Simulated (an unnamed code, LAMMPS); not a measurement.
# A frame of liquid 65SiO2-11Li2O-11Na2O-14SrO (mol %) from 2000 K, run at 900 K (106 atoms) in motion, part 3 of 3

How do the atoms of a frame of liquid 65SiO2-11Li2O-11Na2O-14SrO (mol %) from 2000 K, run at 900 K (106 atoms) move, and what local order do they keep?

unnamed code; Kohn-Sham DFT, PBE, PAW (set soft_2), plane waves.

The cell: 24 Si, 8 Li, 8 Na, 5 Sr and 61 O. The starting topology of bonds comes from the classical model. The cell was made at 2000 K but the dynamics is set to 900 K: the trajectory isn't one at 2000 K. The Brillouin zone is sampled at Γ only, in a cell whose shortest periodic width is 11 Å.

So far, density (g/cm³): step 5 (structure statistics late in the run) 2.67.

## Step 6: Single point at the last frame

The last frame is solved once more, with the analyses that the dynamics left out.

The input, input.yaml:

```yaml
crystal:
  lattice:
    - [11.3093, 0.0, 0.0]
    - [0.0, 11.3093, 0.0]
    - [0.0, 0.0, 11.3093]
  atoms:
    - { symbol: Si, position: [0.86384, 0.11653, 0.15532] }
    - { symbol: Si, position: [0.12525, 0.97549, 0.32886] }
    - { symbol: Si, position: [0.15489, 0.34735, 0.96384] }
    - { symbol: Si, position: [0.90587, 0.73483, 0.09878] }
    - { symbol: Si, position: [0.85086, 0.90647, 0.30709] }
    - { symbol: Si, position: [0.48982, 0.42992, 0.63404] }
    - { symbol: Si, position: [0.77831, 0.97628, 0.56148] }
    - { symbol: Si, position: [0.28315, 0.9631, 0.66501] }
    - { symbol: Si, position: [0.01759, 0.08011, 0.94114] }
    - { symbol: Si, position: [0.49377, 0.82105, 0.31723] }
    - { symbol: Si, position: [0.7099, 0.30785, 0.73863] }
    - { symbol: Si, position: [0.99634, 0.01089, 0.713] }
    - { symbol: Si, position: [0.58535, 0.66234, 0.51461] }
    - { symbol: Si, position: [0.07118, 0.21025, 0.33798] }
    - { symbol: Si, position: [0.29037, 0.78594, 0.43116] }
    - { symbol: Si, position: [0.07549, 0.62156, 0.52398] }
    - { symbol: Si, position: [0.42571, 0.40444, 0.873] }
    - { symbol: Si, position: [0.4508, 0.93738, 0.89692] }
    - { symbol: Si, position: [0.80938, 0.21737, 0.49365] }
    - { symbol: Si, position: [0.2657, 0.36613, 0.22321] }
    - { symbol: Si, position: [0.13693, 0.88174, 0.06816] }
    - { symbol: Si, position: [0.97734, 0.74198, 0.75624] }
    - { symbol: Si, position: [0.5828, 0.15106, 0.89824] }
    - { symbol: Si, position: [0.75241, 0.33764, 0.26576] }
    - { symbol: Li, position: [0.41923, 0.22396, 0.64211] }
    - { symbol: Li, position: [0.76868, 0.54833, 0.68621] }
    - { symbol: Li, position: [0.04661, 0.55388, 0.27082] }
    - { symbol: Li, position: [0.18838, 0.49214, 0.74958] }
    - { symbol: Li, position: [0.94049, 0.55758, 0.90807] }
    - { symbol: Li, position: [0.60795, 0.32473, 0.08934] }
    - { symbol: Li, position: [0.5505, 0.90649, 0.62395] }
    - { symbol: Li, position: [0.39024, 0.82268, 0.04429] }
    - { symbol: Na, position: [0.53622, 0.35306, 0.40006] }
    - { symbol: Na, position: [0.66015, 0.88065, 0.1197] }
    - { symbol: Na, position: [0.343, 0.13175, 0.43086] }
    - { symbol: Na, position: [0.81619, 0.35624, 0.99206] }
    - { symbol: Na, position: [0.30937, 0.13461, 0.86877] }
    - { symbol: Na, position: [0.29815, 0.49882, 0.4692] }
    - { symbol: Na, position: [0.99111, 0.3598, 0.69551] }
    - { symbol: Na, position: [0.33627, 0.71309, 0.74374] }
    - { symbol: Sr, position: [0.4799, 0.59458, 0.12132] }
    - { symbol: Sr, position: [0.78365, 0.5938, 0.3551] }
    - { symbol: Sr, position: [0.70682, 0.80194, 0.84728] }
    - { symbol: Sr, position: [0.18876, 0.60785, 0.03908] }
    - { symbol: Sr, position: [0.39922, 0.04733, 0.20378] }
    - { symbol: O, position: [0.42393, 0.46509, 0.74779] }
    - { symbol: O, position: [0.2886, 0.83953, 0.578] }
    - { symbol: O, position: [0.151, 0.03124, 0.68888] }
    - { symbol: O, position: [0.29228, 0.32803, 0.91319] }
    - { symbol: O, position: [0.07297, 0.68816, 0.86117] }
    - { symbol: O, position: [0.4971, 0.54444, 0.5508] }
    - { symbol: O, position: [0.91345, 0.02542, 0.58971] }
    - { symbol: O, position: [0.99338, 0.8485, 0.06856] }
    - { symbol: O, position: [0.79025, 0.38514, 0.81198] }
    - { symbol: O, position: [0.79112, 0.2339, 0.17029] }
    - { symbol: O, position: [0.09173, 0.44341, 0.88999] }
    - { symbol: O, position: [0.02957, 0.705, 0.62948] }
    - { symbol: O, position: [0.00281, 0.62059, 0.13154] }
    - { symbol: O, position: [0.71954, 0.32324, 0.40233] }
    - { symbol: O, position: [0.5591, 0.40054, 0.93716] }
    - { symbol: O, position: [0.93723, 0.20051, 0.42619] }
    - { symbol: O, position: [0.61798, 0.37872, 0.64778] }
    - { symbol: O, position: [0.8104, 0.7062, 0.00739] }
    - { symbol: O, position: [0.15592, 0.33126, 0.33193] }
    - { symbol: O, position: [0.35632, 0.92648, 0.78557] }
    - { symbol: O, position: [0.71884, 0.6352, 0.57096] }
    - { symbol: O, position: [0.19207, 0.68165, 0.46142] }
    - { symbol: O, position: [0.73149, 0.09472, 0.49071] }
    - { symbol: O, position: [0.98372, 0.57538, 0.39799] }
    - { symbol: O, position: [0.14411, 0.95982, 0.18256] }
    - { symbol: O, position: [0.4652, 0.21275, 0.83492] }
    - { symbol: O, position: [0.56738, 0.1799, 0.03877] }
    - { symbol: O, position: [0.99652, 0.93003, 0.36704] }
    - { symbol: O, position: [0.35622, 0.0775, 0.6202] }
    - { symbol: O, position: [0.24916, 0.90764, 0.37309] }
    - { symbol: O, position: [0.49519, 0.82024, 0.17306] }
    - { symbol: O, position: [0.6106, 0.39949, 0.22604] }
    - { symbol: O, position: [0.70589, 0.91912, 0.65842] }
    [... 22 atom lines left out ...]
    - { symbol: O, position: [0.24688, 0.80394, 0.08371] }
    - { symbol: O, position: [0.80279, 0.01755, 0.2307] }
    - { symbol: O, position: [0.49576, 0.77749, 0.89648] }
    - { symbol: O, position: [0.86037, 0.64064, 0.78627] }
    - { symbol: O, position: [0.89173, 0.06113, 0.03531] }
    - { symbol: O, position: [0.32165, 0.48593, 0.25476] }
kpoints:
  mp_grid: { grid: [1, 1, 1] }
hamiltonian:
  xc: pbe
scf:
  occupations: { method: fermi_dirac, width: 0.172 }
output:
  forces: true
  stress: true
  populations: intrinsic
  dos:
    method: { smearing: { sigma: 0.15 } }
    de: 0.1
    projected: { site_lists: { Li: [Li], Na: [Na], O: [O], Si: [Si], Sr: [Sr] } }
  eigenvalues: true
  write_density: true
  write_potential: true
  volumetric_format: npy
  elf: true
```

Run with:

```console
dft run input.yaml --threads 4 --pin off --max-ram 8192MiB --backend cpu --events-out ev --progress --plain --runs-dir out
```

Numbers of over 12 decimals in the logs are rounded to 6 here.

What it wrote:

```text
band count auto-derived: 422 (N_el = 608.0; filled up to band 304; 410 by the electrons, moments and atoms)
[...]
Crystal: 106 atoms, lattice volume = 1446.462 Å³
Basis set: ecut = 420 eV, 28353 PW (Γ), exchange–correlation on 160×160×160 points (8 copies of the dense FFT grid, shifted against one another)
Bands: 422, of which v1, the nominal top of the filled ones, is band 304 counted from 1 (303 counted from 0)
Symmetry: 1 space group operations
[...]
k-points: 1
[...]
SCF iter   1: F=—  HF=-81216.633365 eV  |F-HF|=—  |Δ(HF+E_count)|=         —  Δρ=3.12e-3  dr2=2.66e-1  ethr=1.77e-3  ⟨swp⟩=7.0  Hψ=2183  notcnv=0  defer=28
[...]
SCF iter  10: F=-81216.586588 eV  HF=-81216.586588 eV  |F-HF|=3.65e-8  |Δ(HF+E_count)|=   1.97e-7  Δρ=1.94e-6  dr2=5.84e-8  ethr=1.64e-11  ⟨swp⟩=21.0  Hψ=3723  notcnv=0
SCF 1 converged in 10 iterations: F = -81216.586588 eV  dr2 = 5.84e-8
[...]
SCF converged after 10 iterations
Free energy (F): -81216.586588 eV
[...]
Internal energy: -81216.573637 eV  (E = F + TS)
E sigma→0 (E₀):  -81216.580112 eV
Entropy (-TS):   -0.012951 eV (-0.122 meV/atom)
Fermi energy:    5.752689 eV
[...]
--- Forces (eV/Å), atoms counted from 1 ---
  atom   1  Si     2.74840393     3.28813538     3.32140736
  atom   2  Si     0.77427043    -1.40798768    -0.71500349
  atom   3  Si     2.36139743    -1.85695762     2.11186598
  atom   4  Si     3.99026152    -1.54627589     1.75658771
  atom   5  Si     1.93664846    -1.41974449     2.88119280
  atom   6  Si    -0.06227180     1.51893674    -3.08493299
  atom   7  Si     2.47531437     0.69739697    -2.75858467
  atom   8  Si     0.45089581     1.13264571    -2.58182529
  atom   9  Si    -0.87980590     2.47027420     0.99346430
  atom  10  Si     0.59315824    -4.44806630     0.13865283
  atom  11  Si     1.84912666    -2.83750802    -1.58234363
  atom  12  Si     0.37416020    -1.61849046    -2.46930639
  atom  13  Si    -1.90135257     1.34490680     1.96330251
  atom  14  Si    -4.10322613     2.00732620     0.37034561
[...]
atom 105  O      2.71353328    -0.50183495    -5.24569355
  atom 106  O      1.28476617     2.69793233     0.35784932
  max |Σ_I F_I| component: 9.78e-5 eV/Å
--- Stress (GPa, compression-positive) ---
       -1.102367       0.359820      -2.395169
        0.359817       2.453079       0.158073
       -2.395170       0.158068       1.961797
  P = ⅓ Tr σ = 1.1042 GPa (11.042 kbar)
--- Band table (eV) ---
[...]
--- intrinsic populations: 106 sites ---
  site symbol       q [e]
     0     Si      2.2501
     1     Si      2.3367
     2     Si      2.3988
[...]
105      O      7.1124
  spilling = 0.000000 (of n_electrons = 608.000000)
```

Run time: 25 s. Hardware: 4 threads of Arm Neoverse V2, shared host; peak memory 2 GiB.

The run gave:

* free energy: -81216.5866 eV
* free energy per atom: -766.1942 eV/atom
* SCF cycles: 10
* pressure: 1.104 GPa
* r.m.s. force component: 1.798 eV/Å
* longest force: 7.147 eV/Å
* Fermi energy: 5.753 eV
* gap (highest filled to lowest empty level): 2.244 eV

Length of the force by element:

```
element  coordination  atoms  mean length of the force (eV/Å)  spread  least  most
     Li           all      8                             1.25   0.335  0.753  1.75
     Na           all      8                            0.809   0.287  0.514  1.33
      O           all     61                             2.90    1.20  0.802  6.03
     Si           all     24                             3.90    1.17   1.76  7.15
     Sr           all      5                             1.37  0.0662   1.29  1.48
```

Intrinsic-atomic-orbital charges by element:

```
element  coordination  atoms  mean charge (e)  spread  least    most
     Li           all      8            0.776  0.0158  0.744   0.790
     Na           all      8            0.799  0.0159  0.774   0.821
      O           all     61           -0.986   0.121  -1.31  -0.833
     Si           all     24             1.60  0.0759   1.44    1.75
     Sr           all      5             1.81  0.0203   1.78    1.84
```

Density of states as counts of states in windows of 1 eV (from the Fermi level), total and the larger projections:

```
from (eV)  to (eV)  total   O p  Si p  Si s
      -14      -13    0.0   0.0   0.0   0.0
      -13      -12    2.2   1.4   0.1   0.5
      -12      -11    7.9   5.2   0.5   1.8
      -11      -10   11.2   7.5   1.0   1.9
      -10       -9   18.1  12.7   2.4   2.0
       -9       -8   18.0  13.3   3.2   0.7
       -8       -7   26.0  19.8   3.7   0.6
       -7       -6   41.2  33.8   3.7   0.6
       -6       -5   54.3  46.6   3.4   0.6
       -5       -4   62.4  56.3   2.4   0.4
       -4       -3   60.1  55.8   1.6   0.1
       -3       -2   42.0  39.4   0.8   0.1
       -2       -1   22.6  21.3   0.4   0.0
       -1        0    0.1   0.1   0.0   0.0
        0        1    0.5   0.0   0.0   0.1
        1        2    1.5   0.1   0.1   0.2
        2        3   13.2   2.2   1.8   2.3
        3        4   25.7   3.4   5.4   2.9
        4        5   41.7   4.7  10.9   3.3
```

Between -26 and -14 eV lie 200 more states.

The stored curve holds about 566 of the 608 electrons; the rest, give or take the few that broadening carries across the Fermi level, lie in deeper levels below its range.

The levels nearest the highest filled one (over half full), pooled over k-points and spins:

```
level less the highest filled one (eV)  occupation
                                -0.467           2
                                -0.287           2
                                -0.206        2.00
                                -0.175        2.00
                                -0.118        2.00
                                     0        2.00
                                  2.24       0.005
                                  3.51           0
                                  3.57           0
                                  3.67           0
                                  3.72           0
                                  3.87           0
```

Electrostatic potential energy in the ac plane at fractional y = 0.338, with atoms of Si and Li and Na and O within 0.2 Å of it. With pseudopotentials it is smooth inside the atoms' cores, unlike the true potential.

Ten even steps from '_' (-46 eV) to '@' (10 eV), each cell a mean:
```
@@@@##::______++##**##@@@@@@@@@@@@@@@@@@@@@@@@%%**::__--##%%@@@@
@@@@%%==..__::++::__::**%%####%%@@%%%%@@@@@@@@@@%%##**##%%@@@@@@
@@@@@@%%****####==..::**##++++##%%@@@@@@@@@@@@@@@@@@@@@@@@@@@@@@
@@@@@@@@@@@@@@@@@@%%%%%%##++**##%%@@@@@@@@@@@@%%##**%%@@@@@@@@@@
@@@@@@@@@@@@@@@@@@@@@@@@%%%%%%%%@@@@@@@@%%##++**++==**@@@@@@@@@@
##%%%%@@@@@@@@@@@@@@@@@@@@@@@@@@@@@@@@%%##--____--**%%@@@@@@%%##
..++%%@@@@@@@@@@@@@@@@@@@@@@@@%%@@@@@@%%**--____--##@@@@@@%%++..
__++%%@@@@@@@@@@@@@@@@@@@@@@%%%%%%%%%%++==++====**%%%%@@@@%%++__
**%%%%@@@@@@@@@@@@@@@@@@@@%%%%####%%##----**%%%%@@%%####@@@@%%**
@@@@@@@@@@@@@@@@@@@@@@%%==--**%%%%%%%%%%%%@@@@@@@@@@%%%%@@@@@@@@
@@@@@@@@@@@@@@@@@@@@@@**::..==%%@@@@@@@@@@@@@@@@@@@@@@@@@@@@@@@@
@@@@@@@@@@@@@@@@@@@@@@%%**++##@@@@@@@@@@@@@@@@@@@@@@@@@@@@@@@@@@
@@@@@@@@@@@@@@@@@@@@@@@@@@@@@@%%%%##%%%%@@@@%%%%%%@@@@@@@@@@@@@@
@@@@@@@@@@@@@@@@@@@@@@@@@@@@%%##::..--##@@##--..==%%@@@@@@@@@@@@
@@@@@@@@****%%@@@@@@@@@@@@@@%%**..__::##%%**::__--%%@@@@@@@@@@@@
@@@@@@**..__--%%@@@@@@@@@@@@@@%%**++**%%@@%%**==++##%%@@@@@@@@@@
@@@@@@##::..==######%%@@@@@@@@@@@@@@@@@@@@%%++..__::**%%@@@@@@@@
@@@@@@@@%%##**==..::**%%@@@@@@@@@@@@@@%%%%##--______++%%@@@@@@@@
@@@@@@@@@@%%**..____==%%@@@@@@@@@@@@@@####%%**::..--##@@@@@@@@@@
@@@@@@@@@@%%##==::--**%%@@@@@@@@@@@@@@%%%%%%%%######%%@@@@@@@@@@
@@@@@@@@@@**++######%%@@@@@@@@@@@@@@##**##%%%%%%@@@@@@@@@@@@@@@@
@@@@@@@@%%++==##@@@@@@@@@@@@@@@@@@%%++--==##%%@@@@%%%%@@@@@@@@@@
@@@@@@%%######%%@@@@@@@@@@@@@@@@@@@@##++**##%%%%%%##**##%%@@@@@@
@@@@%%++::..==##@@@@@@@@@@@@@@@@@@@@@@%%%%@@@@%%**::__::##%%@@@@
```
Columns run along a (11.3 Å; values clipped at the 3rd and 97th percentile), rows up along c (11.3 Å). Atoms in or near the plane, at fractional coordinates: Si at (0.15, 0.96), Si at (0.75, 0.27), Li at (0.61, 0.09), Na at (0.54, 0.40), O at (0.29, 0.91), O at (0.72, 0.40), O at (0.16, 0.33).

ELF in the ac plane at fractional y = 0.338, with atoms of Si and Li and Na and O within 0.2 Å of it. It is the smooth field of the valence electrons, not physical close to the nuclei.

Ten even steps from '_' (0.00) to '@' (0.90), each cell a mean:
```
__..::......::**%%%%%%##--..::==**##%%##++..____==**++**==______
__..::::....==%%%%++##%%**::--==**%%%%%%++..______::--::________
__..::==--::==##%%**%%%%**::----==++****--__..--======::..______
__..::----..::++##%%##++----==--::::::......--**%%%%%%%%++..____
____..::..____::====--....::::::..______..::++%%%%%%%%%%++..____
--..______________________....______..::--::..==##%%##==..__..==
****::______________________..____::==**##**::..----::..____++**
++**::________________....::::::::++##%%%%%%++..--==++**==..==++
++--______________::==**####**==::++%%%%%%%%++..==##@@@@%%::..==
________________..==##%%%%%%%%**--::**%%%%##::__--**%%%%%%==____
________________..==%%@@##**%%##--..::====::____..--++++==::____
__________________::**%%@@@@%%**::__________..::..........______
________......______::++####==....--::__::**####**==::__________
____..--++****--________....__--**++**::--@@%%##%%##--__________
__..==##%%@@@@##::____________++**==**::--%%##**%%##::__________
__::**%%##**%%%%--__....______::==++--__..==##%%%%++::......____
__::**%%%%##%%##--::----::..________::----::----::::==****==::__
____--++######++..--++++==::____..++##%%##**==..::::++####++::__
________..::::....--****==::____::**%%%%%%##**::..::--====--..__
______..--++**++::::==++--..____..++******++--::::::........____
____..++%%%%%%%%**::::::..__________..::........::::..__________
____..++%%%%%%%%++::________________++@@%%::____________________
____..--**%%%%**::__________________::++++______..--==--..______
__......::----::::----::..____::--==--::..______==**++**==______
```
Columns run along a (11.3 Å), rows up along c (11.3 Å). Atoms in or near the plane, at fractional coordinates: Si at (0.15, 0.96), Si at (0.75, 0.27), Li at (0.61, 0.09), Na at (0.54, 0.40), O at (0.29, 0.91), O at (0.72, 0.40), O at (0.16, 0.33).

Mean intrinsic-atomic-orbital charges: Li +0.78, Na +0.80, O -0.99, Si +1.60, Sr +1.81 e.

Local excerpt of 14 atoms (numbers count through the whole input) about Si17, which bears the longest force; x, y, z are measured from there.

```
atom      x      y      z  distance (Å)  bonds  intrinsic-atomic-orbital charge (e)     Fx     Fy  Fz (eV/Å)
Si17   0.00   0.00   0.00          0.00      4                                 1.53  -0.62  -0.21       7.12
 O46  -0.02   0.69  -1.42          1.57      2                                -0.90  -1.69   1.52       0.87
 O60   1.51  -0.04   0.73          1.67      3                                -1.03  -1.67   0.90      -0.26
 O49  -1.51  -0.86   0.45          1.80      3                                -0.92  -0.35  -0.91      -0.87
 O93  -0.94   1.49   0.81          1.94      3                                -1.31   2.79  -1.15      -0.70
 O71   0.45  -2.17  -0.43          2.25      3                                -1.03   0.91   1.83      -1.75
 Si6   0.73   0.29  -2.70          2.81      4                                 1.64  -0.06   1.52      -3.08
Li28  -2.68   0.99  -1.40          3.18      2                                 0.79  -0.57   0.37       0.32
 Si3  -3.06  -0.65   1.03          3.29      4                                 1.60   2.36  -1.86       2.11
Li25  -0.07  -2.04  -2.61          3.32      3                                 0.79  -0.23  -1.35       1.08
Na37  -1.32  -3.05  -0.05          3.32      4                                 0.81  -1.29  -0.17       0.24
Li30   2.06  -0.90   2.45          3.32      4                                 0.76  -1.30  -0.27      -0.99
 O62   2.17  -0.29  -2.55          3.36      2                                -0.87   2.36  -2.00       1.14
Si23   1.78  -2.87   0.29          3.38      4                                 1.57  -2.41   1.72       0.09
```

The column of bonds counts only the pairs O-Si within 2.16 Å, O-Li within 2.58 Å, O-Na within 2.77 Å, O-Sr within 3.18 Å; other neighbours, such as metal atoms beside each other in a compound, aren't counted, and periodic images can show an atom twice.

## Step 7: Summary of results

```
mean temperature, second half                                : 1896 K
temperature swing, second half                               : 145.7 K
slope of the conserved energy against time, by least squares : -0.0337 meV/atom/ps
free energy per atom                                         : -766.1942 eV/atom
pressure                                                     : 1.104 GPa
r.m.s. force component                                       : 1.798 eV/Å
gap (highest filled to lowest empty level)             : 2.244 eV
wall time of the 3 DFT runs                                  : 36 min
```

**Reading.** Over the second half of 250 fs the temperature averages 1896 K with swings of 146 K r.m.s. The conserved energy stays within 0.70 meV/atom, peak to peak. The mean temperature of 1896 K lies well off the 900 K of the input: without a thermostat, the energy that the start releases heats the cell. The run spans 0.25 ps, too short for its means to be equilibrium values. 57 % of the oxygens bridge two formers (Si) and 43 % are non-bridging. Between filled and empty levels lie 2.24 eV (at Γ alone); a semilocal functional tends to put such gaps too low. In a disordered cell it changes from sample to sample and from frame to frame.

**Limits.** The stress is far from hydrostatic: its diagonal is -1.1, 2.5, 2.0 GPa, compression counted positive. The pressure of a single frame lacks the kinetic term, about 1.9 GPa here.

[Logs are printed without paths, hosts, clocks, repeated set-up lines and the standing remarks that a program may print on its own settings, such as how far it seeks lower states.]

[Hosts, paths, dates, database ids (printed as entryN), source tags and the programs' standing remarks are cut or masked in the printed files.]
